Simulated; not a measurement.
Entries from a set of simulations; values are calculated unless marked as measured.

**Cr2CS2 MXene monolayer in a perpendicular field**

The cell holds 5 atoms: 2 S, 2 Cr and 1 C. Its edges and angles: a = 3.009 Å, b = 3.009 Å, c = 23.136 Å, α = 90.0°, β = 90.0°, γ = 120.0°. Vacuum lies along c.

```yaml
method: plane-wave DFT, PBE-D3(BJ), built-in PAW (and 1 further level or step)
program: unnamed code
settings_of_one_run: cutoff 420 eV, 18×18×1 k-mesh, smearing width 0.02585 eV, collinear spin, 1 layers, stack Cr2CS2 MXene monolayer, starting moments -0.04 0.74 -0.07 0.74 -0.04 μB
cost: 4 runs, 2.7 min in all on 2 threads of Intel Xeon Platinum 8559C (Emerald Rapids), shared host (the runs of this entry)
notes: The run is spin-polarised, with a total moment of 1.81 μB a cell (absolute 2.25). The program’s warnings: xc potential rough in thin density. The MXene’s terminations sit over the metal atoms of its far layer; the site over carbon or nitrogen, which some compounds prefer, was not run.
gap_without_field: none
work_function_upper_face: 5.38 eV
equivalent_conductor_thickness_atoms_held: 7.26 Å
```

The induced dipole equals that of a perfect conductor 7.26 Å thick, while the outer atoms lie 5.14 Å apart. There is no gap over 0.03 eV, with or without the field. For an open d or f shell that can be the fault of a semilocal functional without a Hubbard term.

[Logs are printed without paths, hosts, clocks, repeated set-up lines and the standing remarks that a program may print on its own settings, such as how far it seeks lower states.]

[Hosts, paths, dates, database ids (printed as entryN), source tags and the programs' standing remarks are cut or masked in the printed files.]

[Maps of the electrostatic potential energy from the program leave out the sawtooth potential of an applied field or a dipole correction, so their vacuum need not be flat; planar profiles and work functions include it.]
